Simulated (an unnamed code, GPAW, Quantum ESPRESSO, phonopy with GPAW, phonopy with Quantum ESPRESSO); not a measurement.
# Sr3Y (Pm-3m): modes at Γ in several programs

Wanted: relaxed cell and Γ modes of Sr3Y (Pm-3m), from more than one program.

Program: the unnamed code. Level of theory: DFT LDA, scalar-relativistic, plane waves, PAW (first level). Results are calculated unless marked as measured.

The structure was built from a prototype and need not be the compound's stable phase.

## 1. The starting structure

Symmetry: Pm-3m, No. 221, cubic system. Conventional cell: a = 5.628 Å, b = 5.628 Å, c = 5.628 Å, α = 90.00°, β = 90.00°, γ = 90.00°. Y has 12 Sr at 3.98 Å nearest. Nearest to Sr lie 8 Sr at 3.98 Å and 4 Y at 3.98 Å. Farther neighbours are not listed.

## 2. A first look

A cheap run with smearing and empty bands tells whether the crystal has a gap, which sets the smearing width and the k meshes later on.

input.yaml

```yaml
crystal:
  lattice:
    - [5.62843, 0.0, 0.0]
    - [0.0, 5.62843, 0.0]
    - [0.0, 0.0, 5.62843]
  atoms:
    - { symbol: "Y", position: [0.0, 0.0, 0.0] }
    - { symbol: Sr, position: [0.0, 0.5, 0.5] }
    - { symbol: Sr, position: [0.5, 0.0, 0.5] }
    - { symbol: Sr, position: [0.5, 0.5, 0.0] }
kpoints:
  mp_grid: { grid: [4, 4, 4] }
hamiltonian:
  xc: lda
scf:
  occupations: { method: gaussian, width: 0.1 }
output:
  forces: true
  stress: true
  eigenvalues: true
```

Run with:

```sh
> dft run input.yaml --threads 2 --pin off --max-ram 5120MiB --backend cpu --events-out ev --progress --plain --runs-dir out
```

Numbers of over 12 decimals in the logs are rounded to 6 here.

Output:

```text
Engine: dft, aarch64-unknown-linux-gnu
Pseudopotentials: kind: paw
Pseudopotential: Y, paw, valence charge 11, recommended cutoff 420 eV (normal), Y.paw
Pseudopotential: Sr, paw, valence charge 10, recommended cutoff 420 eV (normal), Sr.paw
Functional definition: SPW92
  exchange = slater_x
  correlation = pw_c
Crystal: 4 atoms, lattice volume = 178.304 Å³
Basis set: ecut = 420 eV, 3431 PW (Γ)
Bands: 25, of which v1, the nominal top of the filled ones, is band 21 counted from 1 (20 counted from 0)
Symmetry: 48 space group operations
Space group: Pm-3m (ITA 221), of the structure as read, at distance tolerance 5.6e-5 Å
k-points: 10 of 64
Non-local potential: Y, projectors of the file, l = 0: 3, l = 1: 2, l = 2: 2, l = 3: 1
Non-local potential: Sr, projectors of the file, l = 0: 3, l = 1: 2, l = 2: 2
PAW form: soft (Blöchl's): semilocal exchange-correlation on the pseudo side does not see the compensation charge
[...]
E_smearing   = -0.051649  (= −TS)
  E_closure    = 0.000000  (closes the sum)
  Σ components = -14077.682793   (vs F -14077.682793, Δ=0.00e0)
--- Forces (eV/Å), atoms counted from 1 ---
  atom   1  Y     -0.00000000     0.00000000     0.00000000
  atom   2  Sr     0.00000000     0.00000000     0.00000000
  atom   3  Sr    -0.00000000    -0.00000000    -0.00000000
  atom   4  Sr    -0.00000000    -0.00000000     0.00000000
  max |Σ_I F_I| component: 2.93e-30 eV/Å
--- Stress (GPa, compression-positive) ---
       -0.965039       0.000000       0.000000
       -0.000000      -0.965039       0.000000
        0.000000       0.000000      -0.965039
  P = ⅓ Tr σ = -0.9650 GPa (-9.650 kbar)
--- Band table (eV; the first three rows and the last of 10) ---
  k-point 0: bands = [... 17 lower, 5.3281, 5.3281, 5.3558, 6.2003, 6.2003, 6.2003, 7.8554, 7.8554]
  k-point 1: bands = [... 17 lower, 4.9662, 5.6250, 5.7105, 6.3638, 6.3638, 6.3952, 7.5085, 7.5085]
  k-point 2: bands = [... 17 lower, 3.8997, 6.0207, 6.3018, 6.6972, 6.6972, 6.7288, 7.0284, 7.0284]
  k-point 9: bands = [... 17 lower, 5.0243, 5.0243, 5.0243, 6.6752, 6.6752, 6.6752, 6.8941, 7.6035]
[key lines of the parts left out:]
SCF converged after 6 iterations
Free energy (F): -14077.682793 eV
Fermi energy:    6.352856 eV
```

Wall time 3.2 s (2 threads of Arm Neoverse V2, shared host); peak memory 0.43 GiB.

Numbers from this step:

```
pressure          : -0.9650 GPa
volume per atom   : 44.58 Å³
gap on the k-mesh : 0 eV
```

No gap opens on this mesh, so smearing is kept; the start stands at -0.97 GPa.

## 3. Relaxation

Harmonic phonons need atoms free of forces, and the cell at zero pressure is wanted, so the reference level first brings cell and atoms to rest.

input.yaml, the sections that differ from step 2:

```yaml
kpoints:
  mp_grid: { grid: [6, 6, 6] }
output:
  forces: true
  stress: true
  eigenvalues: true
  write_density: true
  write_potential: true
  elf: true
  volumetric_format: npy
relax:
  adjacent_minimum: "off"
  f_tol: 0.005
  max_steps: 80
  cell: { stress_tol: 0.05 }
# crystal, hamiltonian, scf: as in step 2
```

Output:

```text
[...]
Crystal: 4 atoms, lattice volume = 178.304 Å³
Basis set: ecut = 420 eV, 3431 PW (Γ)
Bands: 25, of which v1, the nominal top of the filled ones, is band 21 counted from 1 (20 counted from 0)
Symmetry: 48 space group operations
[...]
k-points: 20 of 216
[...]
SCF iter   1: F=—  HF=-14077.657988 eV  |F-HF|=—  |Δ(HF+E_count)|=         —  Δρ=3.89e-3  dr2=1.61e-2  ethr=1.77e-3  ⟨swp⟩=7.8  Hψ=2530  notcnv=0
[...]
SCF iter   6: F=-14077.660249 eV  HF=-14077.660249 eV  |F-HF|=5.41e-8  |Δ(HF+E_count)|=   4.38e-7  Δρ=4.58e-6  dr2=8.75e-8  ethr=2.44e-10  ⟨swp⟩=10.9  Hψ=4289  notcnv=0
SCF 1 converged in 6 iterations: F = -14077.660249 eV  dr2 = 8.75e-8
[...]
relax step   1: F+E_penalty+E_count = -14077.66024923 eV  Δ(F+E_penalty+E_count) = +0.000e0 eV  max|allowed force component| = 1.936e-29 eV/Å  Δτ_max = 0.0000 Å  P = -1.093 GPa  Ω = 178.304 Å³  (6 SCF iters, dr2 threshold 1.00e-7 eV, accepted)
[...]
relax step   2: F+E_penalty+E_count = -14077.69116863 eV  Δ(F+E_penalty+E_count) = -3.092e-2 eV  max|allowed force component| = 6.073e-30 eV/Å  Δτ_max = 0.0000 Å  P = -0.586 GPa  Ω = 172.465 Å³  energy of the carried Pulay correction = +8.338e-5 eV  (4 SCF iters, dr2 threshold 4.00e-7 eV, accepted)
[...]
relax step   4: F+E_penalty+E_count = -14077.70213488 eV  Δ(F+E_penalty+E_count) = -6.843e-5 eV  max|allowed force component| = 1.177e-29 eV/Å  Δτ_max = 0.0000 Å  P = -0.002 GPa  Ω = 166.675 Å³  energy of the carried Pulay correction = +1.689e-4 eV  (4 SCF iters, dr2 threshold 6.65e-9 eV, accepted)
[...]
relax step   5: F+E_penalty+E_count = -14077.70197484 eV  Δ(F+E_penalty+E_count) = +1.600e-4 eV  max|allowed force component| = 1.519e-29 eV/Å  Δτ_max = 0.0000 Å  P = -0.002 GPa  Ω = 166.675 Å³  stress off target by 2.18e-3 GPa  SCF on the basis re-selected at this cell (its energy is not comparable with the rows above)  (5 SCF iters)
basis re-selected at this cell: Δ(F+E_penalty+E_count) = +1.600e-4 eV, ΔP = -0.000 GPa vs the last step (what re-selecting the basis moved, of the pressure what is left beyond the Pulay correction that the steps carried, after the strain that the cell walked since its last selection, with what the two solves' SCF thresholds leave and, on support functions, any second-order correction that the steps lacked; it is no m [...]
SCF converged after 5 iterations
Free energy (F): -14077.701975 eV
[...]
Internal energy: -14077.656618 eV  (E = F + TS)
E sigma→0 (E₀):  -14077.679296 eV
Entropy (-TS):   -0.045357 eV (-11.339 meV/atom)
Fermi energy:    6.909682 eV
[...]
--- Stress (GPa, compression-positive) ---
       -0.002179      -0.000000      -0.000000
       -0.000000      -0.002179      -0.000000
       -0.000000      -0.000000      -0.002179
  P = ⅓ Tr σ = -0.0022 GPa (-0.022 kbar)
--- Band table (eV; the first three rows and the last of 20) ---
  k-point 0: bands = [... 17 lower, 5.7957, 5.7957, 5.8563, 6.7057, 6.7057, 6.7057, 8.6499, 8.6499]
  k-point 1: bands = [... 17 lower, 5.7046, 5.9467, 6.0143, 6.7949, 6.7949, 6.8014, 8.4056, 8.4418]
  k-point 2: bands = [... 17 lower, 5.2063, 6.3104, 6.4773, 7.0477, 7.0477, 7.0619, 8.0021, 8.0021]
  k-point 19: bands = [... 17 lower, 5.5564, 5.5564, 5.5564, 7.3781, 7.3781, 7.3781, 7.6603, 8.2452]
--- Relaxed structure (4 steps of the walk, 4 accepted, 1 SCFs on fresh bases) ---
  F+E_penalty+E_count = -14077.70197484 eV   max|allowed force component| = 1.519e-29 eV/Å   (the final SCF, on the basis selected at the relaxed cell)
  cell:  # Å, volume = 166.6754 Å³
    - [5.503308, 0, 0]
    - [0, 5.503308, 0]
    - [0, 0, 5.503308]
  atoms:
    - { symbol: Y, position: [0, 0, 0] }
    - { symbol: Sr, position: [0, 0.500000, 0.500000] }
    - { symbol: Sr, position: [0.500000, 0, 0.500000] }
    - { symbol: Sr, position: [0.500000, 0.500000, 0] }
```

It took 15 s on 2 threads; peak memory 0.48 GiB.

Step by step:

```tsv
step	energy less that of the first step (eV)	largest force component (eV/Å)	pressure (GPa)	volume (Å³)
1	0.0000	0.0000	-1.09	178.30
2	-0.0309	0.0000	-0.59	172.47
3	-0.0418	0.0000	0.05	166.18
4	-0.0419	0.0000	0.00	166.68
5*	-0.0417	0.0000	0.00	166.68
```

Relaxation steps marked * repeat the geometry before them on a plane-wave basis chosen anew for their cell, so energy and pressure can jump there.

Forces are held to the 48 operations that the run works with; a distortion that breaks them can't arise in this run.

```tsv
conventional cell, symmetrised	before	after	change
a (Å)	5.628	5.503	-2.2 %
b (Å)	5.628	5.503	-2.2 %
c (Å)	5.628	5.503	-2.2 %
volume (Å³/atom)	44.58	41.67	-6.5 %
```

The relaxed structure:

```xyz
4
Lattice="5.5033 0.0000 0.0000 0.0000 5.5033 0.0000 0.0000 0.0000 5.5033" Properties=species:S:1:pos:R:3 pbc="T T T"
Y     0.0000    0.0000    0.0000
Sr    0.0000    2.7517    2.7517
Sr    2.7517    0.0000    2.7517
Sr    2.7517    2.7517    0.0000
```

Numbers from this step:

```yaml
pressure: -0.002179 GPa
volume_per_atom: 41.67 Å³
```

## 4. Tight relaxation

Linear response wants forces and stress near zero, so the relaxation is tightened. Mesh or smearing change with it, which can move the cell a little.

input.yaml

```yaml
crystal:
  lattice:
    - [5.5033079229, 0.0, 0.0]
    - [0.0, 5.5033079229, 0.0]
    - [0.0, 0.0, 5.5033079229]
  atoms:
    - { symbol: "Y", position: [0.0, 0.0, 0.0] }
    - { symbol: Sr, position: [0.0, 0.5, 0.5] }
    - { symbol: Sr, position: [0.5, 0.0, 0.5] }
    - { symbol: Sr, position: [0.5, 0.5, 0.0] }
kpoints:
  mp_grid: { grid: [6, 6, 6] }
hamiltonian:
  xc: lda
scf:
  occupations: { method: methfessel_paxton, width: 0.15 }
output:
  forces: true
  stress: true
  eigenvalues: true
relax:
  adjacent_minimum: "off"
  f_tol: 0.001
  max_steps: 60
  cell: { stress_tol: 0.01 }
```

Output:

```text
[...]
Crystal: 4 atoms, lattice volume = 166.675 Å³
Basis set: ecut = 420 eV, 3239 PW (Γ)
Bands: 25, of which v1, the nominal top of the filled ones, is band 21 counted from 1 (20 counted from 0)
Symmetry: 48 space group operations
[...]
k-points: 20 of 216
[...]
SCF iter   1: F=—  HF=-14077.682361 eV  |F-HF|=—  |Δ(HF+E_count)|=         —  Δρ=4.14e-3  dr2=1.67e-2  ethr=1.77e-3  ⟨swp⟩=7.7  Hψ=2506  notcnv=0
[...]
SCF iter   6: F=-14077.682099 eV  HF=-14077.682099 eV  |F-HF|=1.32e-8  |Δ(HF+E_count)|=   3.38e-7  S|Δr|=    0.00e0  Δρ=4.48e-6  dr2=4.53e-8  ethr=2.44e-10  ⟨swp⟩=6.0  Hψ=2800  notcnv=0
SCF 1 converged in 6 iterations: F = -14077.682099 eV  dr2 = 4.53e-8
[...]
relax step   1: F+E_penalty+E_count = -14077.68209940 eV  Δ(F+E_penalty+E_count) = +0.000e0 eV  max|allowed force component| = 1.752e-29 eV/Å  Δτ_max = 0.0000 Å  P = -0.020 GPa  Ω = 166.675 Å³  (6 SCF iters, dr2 threshold 1.00e-7 eV, accepted)
[...]
relax step   2: F+E_penalty+E_count = -14077.68211035 eV  Δ(F+E_penalty+E_count) = -1.094e-5 eV  max|allowed force component| = 3.468e-30 eV/Å  Δτ_max = 0.0000 Å  P = -0.009 GPa  Ω = 166.575 Å³  energy of the carried Pulay correction = +1.583e-6 eV  (4 SCF iters, dr2 threshold 1.04e-9 eV, accepted)
[...]
relax step   3: F+E_penalty+E_count = -14077.68210840 eV  Δ(F+E_penalty+E_count) = +1.942e-6 eV  max|allowed force component| = 3.731e-30 eV/Å  Δτ_max = 0.0000 Å  P = -0.009 GPa  Ω = 166.575 Å³  stress off target by 9.44e-3 GPa  SCF on the basis re-selected at this cell (its energy is not comparable with the rows above)  (7 SCF iters)
[...]
SCF converged after 7 iterations
Stability not checked: this state was not tested for a lower state beside it, because cold or Methfessel-Paxton smearing, or corrected tetrahedra, fill the levels in a way that the test cannot read (fill_not_monotonic; see scf.lower_state_search)
Free energy (F): -14077.682108 eV
[...]
Internal energy: -14077.672751 eV  (E = F + TS)
E sigma→0 (E₀):  -14077.679769 eV
Entropy (-TS):   -0.009357 eV (-2.339 meV/atom)
Fermi energy:    6.918427 eV
[...]
--- Stress (GPa, compression-positive) ---
       -0.009440      -0.000000       0.000000
       -0.000000      -0.009440      -0.000000
        0.000000      -0.000000      -0.009440
  P = ⅓ Tr σ = -0.0094 GPa (-0.094 kbar)
--- Band table (eV; the first three rows and the last of 20) ---
  k-point 0: bands = [... 17 lower, 5.7990, 5.7990, 5.8621, 6.7096, 6.7096, 6.7096, 8.6571, 8.6571]
  k-point 1: bands = [... 17 lower, 5.7090, 5.9500, 6.0196, 6.7989, 6.7989, 6.8053, 8.4121, 8.4485]
  k-point 2: bands = [... 17 lower, 5.2115, 6.3139, 6.4828, 7.0521, 7.0521, 7.0658, 8.0081, 8.0081]
  k-point 19: bands = [... 17 lower, 5.5611, 5.5611, 5.5611, 7.3840, 7.3840, 7.3840, 7.6692, 8.2489]
--- Relaxed structure (2 steps of the walk, 2 accepted, 1 SCFs on fresh bases) ---
[...]
cell:  # Å, volume = 166.5750 Å³
    - [5.502202, 0, 0]
    - [0, 5.502202, 0]
    - [0, 0, 5.502202]
  atoms:
    - { symbol: Y, position: [0, 0, 0] }
    - { symbol: Sr, position: [0, 0.5, 0.5] }
    - { symbol: Sr, position: [0.5, 0, 0.5] }
    - { symbol: Sr, position: [0.5, 0.5, 0] }
```

Elapsed: 7.7 s, on 2 threads; peak memory 0.47 GiB.

Little changed from the start: no atom moved by 0.005 Å and no cell edge by 0.1 %.

Worked out from the results:

```
pressure        : -0.009440 GPa
volume per atom : 41.64 Å³
```

The pressure is down to 0.009 GPa, small enough for phonons.

## 5. Linear response in the unnamed code

Linear response needs no supercell and no finite shift, so it serves as the reference.

input.yaml

```yaml
crystal:
  lattice:
    - [5.5022024444, 0.0, 0.0]
    - [0.0, 5.5022024444, 0.0]
    - [0.0, 0.0, 5.5022024444]
  atoms:
    - { symbol: "Y", position: [0.0, 0.0, 0.0] }
    - { symbol: Sr, position: [0.0, 0.5, 0.5] }
    - { symbol: Sr, position: [0.5, 0.0, 0.5] }
    - { symbol: Sr, position: [0.5, 0.5, 0.0] }
kpoints:
  mp_grid: { grid: [6, 6, 6] }
hamiltonian:
  xc: lda
scf:
  occupations: { method: fermi_dirac, width: 0.1 }
output:
  eigenvalues: true
phonons:
  method: dfpt
```

Output:

```text
zone centre: on kpoints.mp_grid the ground state, and the responses unless they are solved on pairs of k-points, stand on 64 of the mesh's 216 k-points, reduced under 8 symmetry operations, with k and −k counted as one. Each operation leaves every solved displacement unchanged or reverses it
[...]
Crystal: 4 atoms, lattice volume = 166.575 Å³
Basis set: ecut = 420 eV, 3239 PW (Γ), exchange–correlation on 80×80×80 points (8 copies of the dense FFT grid, shifted against one another)
Bands: 25, of which v1, the nominal top of the filled ones, is band 21 counted from 1 (20 counted from 0)
Symmetry: 48 space group operations
k-points: 64 of 216 (irreducible under 8 space group operations)
[...]
SCF iter   1: F=—  HF=-14077.811433 eV  |F-HF|=—  |Δ(HF+E_count)|=         —  Δρ=4.23e-3  dr2=2.20e-2  ethr=1.77e-3  ⟨swp⟩=8.4  Hψ=18413  notcnv=0
automatic band count: the SCF goes on with 29 bands, as 25 were too few: they end inside the smearing window of the response
[...]
SCF iter   2: F=—  HF=-14077.810734 eV  |F-HF|=—  |Δ(HF+E_count)|=   6.99e-4  Δρ=2.21e-3  dr2=5.25e-3  ethr=5.38e-5  ⟨swp⟩=2.2  Hψ=2933  notcnv=0
[...]
SCF iter  10: F=-14077.810569 eV  HF=-14077.810569 eV  |F-HF|=1.82e-12  |Δ(HF+E_count)|=  9.09e-12  Δρ=9.76e-9  dr2=2.33e-13  ethr=1.00e-12  ⟨swp⟩=6.3  Hψ=8189  notcnv=0
SCF 1 converged in 10 iterations: F = -14077.810569 eV  dr2 = 2.33e-13
[...]
DFPT response loops at Γ: preconditioner auto → Kerker (q_TF=auto, 2.160 Å⁻¹) (partly filled bands, converged f_vac=0.000); β = 1.00, the filter's whole step (`scf.mixing.beta` (0.50) is not read by the response loops under this deck's `scf.mixing.preconditioner`; to damp them name `kerker` or `kerker_dos`, under which they read `scf.mixing.beta`, and type it under 1.00, their step now; both keys bind the ground state too); Broyden in place of MSR1
SCF converged after 10 iterations
Free energy (F): -14077.810569 eV
[...]
Internal energy: -14077.571761 eV  (E = F + TS)
E sigma→0 (E₀):  -14077.691165 eV
Entropy (-TS):   -0.238808 eV (-59.702 meV/atom)
Fermi energy:    6.896811 eV
[...]
--- Band table (eV; the first three rows and the last of 64) ---
  k-point 0: bands = [... 17 lower, 5.8041, 5.8041, 5.8554, 6.7134, 6.7134, 6.7134, 8.6582, 8.6582, ... 4 higher]
  k-point 1: bands = [... 17 lower, 5.7105, 5.9554, 6.0161, 6.8028, 6.8028, 6.8095, 8.4145, 8.4502, ... 4 higher]
  k-point 2: bands = [... 17 lower, 5.2119, 6.3200, 6.4794, 7.0563, 7.0563, 7.0713, 8.0101, 8.0101, ... 4 higher]
  k-point 63: bands = [... 17 lower, 5.5618, 5.5618, 5.5618, 7.3874, 7.3874, 7.3874, 7.6600, 8.2608, ... 4 higher]
--- Phonons (Γ-DFPT): 3 representative perturbations + reference, on 64 of 216 k-points (Σ response iterations 9) ---
  k mesh reduced under 8 symmetry operations, with k and −k counted as one. Each operation leaves every solved displacement unchanged or reverses it
  ASR residual: 5.429e-4 → 0.000e0 eV/Å²; symmetrization residual: 5.604e-6 eV/Å²
  ASR residual per site (eV/Å²): 5.43e-4 2.49e-4 2.49e-4 2.49e-4
  Γ frequencies (cm⁻¹): 0.00 0.00 0.00 89.42 89.42 89.42 93.73 93.73 93.73 127.35 127.35 127.35
  non-analytic LO–TO correction: not included (Born effective charges unavailable; polar crystals: no LO–TO splitting at Γ)
```

Elapsed: 58 s, on 2 threads; peak memory 1.2 GiB; 1.9 min of CPU time.

Numbers from this step:

```
sum-rule residual before enforcement             : 5.43e-4 eV/Å²
highest optical zone-centre mode (no LO-TO term) : 127.3 cm⁻¹
lowest optical zone-centre mode                  : 89.42 cm⁻¹
```

No LO-TO term; unit eigenvectors of the mass-weighted matrix. The modes at Γ (shares of kinetic energy by element, %):

```tsv
mode	frequency (cm⁻¹)	symmetry	Y %	Sr %
1	0.0	T1u	25	75
2	0.0	T1u	25	75
3	0.0	T1u	25	75
4	89.4	T2u	0	100
5	89.4	T2u	0	100
6	89.4	T2u	0	100
7	93.7	T1u	59	41
8	93.7	T1u	59	41
9	93.7	T1u	59	41
10	127.3	T1u	16	84
11	127.3	T1u	16	84
12	127.3	T1u	16	84
```

Displacements in mode 4 (89.4 cm⁻¹), the largest set to 1:
```
Y1   0.00  0.00  0.00
Sr2  0.00 -0.09  0.43
Sr3  1.00  0.00 -0.43
Sr4 -1.00  0.09  0.00
```

Displacements in mode 12 (127.3 cm⁻¹), the largest set to 1:
```
Y1   0.00  0.14  0.66
Sr2  0.00 -0.18 -0.83
Sr3  0.00  0.21 -0.83
Sr4  0.00 -0.18  1.00
```

The lowest optical mode at Γ lies at 89 cm⁻¹.

## 6. Displaced cells, Quantum ESPRESSO LDA

At the zone centre all cells move alike, so single atoms of the unit cell are moved, by 0.02 Å along the few directions that symmetry leaves unlike. Plane waves with PseudoDojo NC potentials: the basis doesn't move with the atoms and converges with the cutoff.

This step: DFT LDA, scalar-relativistic, plane waves, PseudoDojo norm-conserving pseudopotentials (Quantum ESPRESSO 7.5).

forces.py

```python
import os
import numpy as np
from ase.io import read, write
from ase.calculators.espresso import Espresso, EspressoProfile
from glob import glob

def calculator(label):
    return Espresso(profile=EspressoProfile(command='mpirun -n 2 pw.x -nk 2', pseudo_dir=os.path.abspath('pseudo')), directory=label,
                    pseudopotentials={'Y': 'Y.upf', 'Sr': 'Sr.upf'}, kpts=(6, 6, 6),
                    input_data=dict(ecutwfc=60.0, ecutrho=240.0, occupations='smearing', smearing='fd', degauss=0.00735, conv_thr=1e-10,
                                    mixing_beta=0.7, electron_maxstep=200, tprnfor=True, tstress=False))

forces = []
for name in sorted(glob('POSCAR-*')):
    atoms = read(name, format='vasp')
    atoms.calc = calculator(name.replace('POSCAR', 'disp'))
    forces.append(atoms.get_forces())
    print(name, 'energy', round(atoms.get_potential_energy(), 6), 'eV  largest force', round(float(abs(forces[-1]).max()), 5), 'eV/A', flush=True)
np.save('forces.npy', np.array(forces))
```

POSCAR

```
Y  Sr
 1.0000000000000000
     5.5022024443720809   -0.0000000000000000   -0.0000000000000000
    -0.0000000000000000    5.5022024443720809    0.0000000000000000
    -0.0000000000000000    0.0000000000000000    5.5022024443720809
 Y   Sr 
   1   3
Direct
  0.0000000000000000  0.0000000000000000  0.0000000000000000
  0.0000000000000000  0.5000000000000000  0.5000000000000000
  0.5000000000000000  0.0000000000000000  0.5000000000000000
  0.5000000000000000  0.5000000000000000  0.0000000000000000
```

displace.py

```python
import phonopy
from phonopy.interface.calculator import read_crystal_structure, write_supercells_with_displacements

cell, info = read_crystal_structure('POSCAR', interface_mode='vasp')
ph = phonopy.Phonopy(cell, supercell_matrix=[1, 1, 1], primitive_matrix='P')
ph.generate_displacements(distance=0.02)
write_supercells_with_displacements('vasp', ph.supercell, ph.supercells_with_displacements)
ph.save('phonopy_disp.yaml')
print(len(ph.supercells_with_displacements), 'displaced supercells of', len(ph.supercell), 'atoms')
```

Run with:

```sh
> python displace.py
> python forces.py
```

Output:

```text
POSCAR-001 energy -3908.696383 eV  largest force 0.05048 eV/A
POSCAR-002 energy -3908.696332 eV  largest force 0.042 eV/A
```

The largest force components lie between 0.042 and 0.050 eV/Å.

(Part 1 of 2 ends here.)

[Host names and launcher messages were left out of these logs when they were recorded.]

[Logs are printed without paths, hosts, clocks, repeated set-up lines and the standing remarks that a program may print on its own settings, such as how far it seeks lower states.]

[Hosts, paths, dates, database ids (printed as entryN), source tags and the programs' standing remarks are cut or masked in the printed files.]
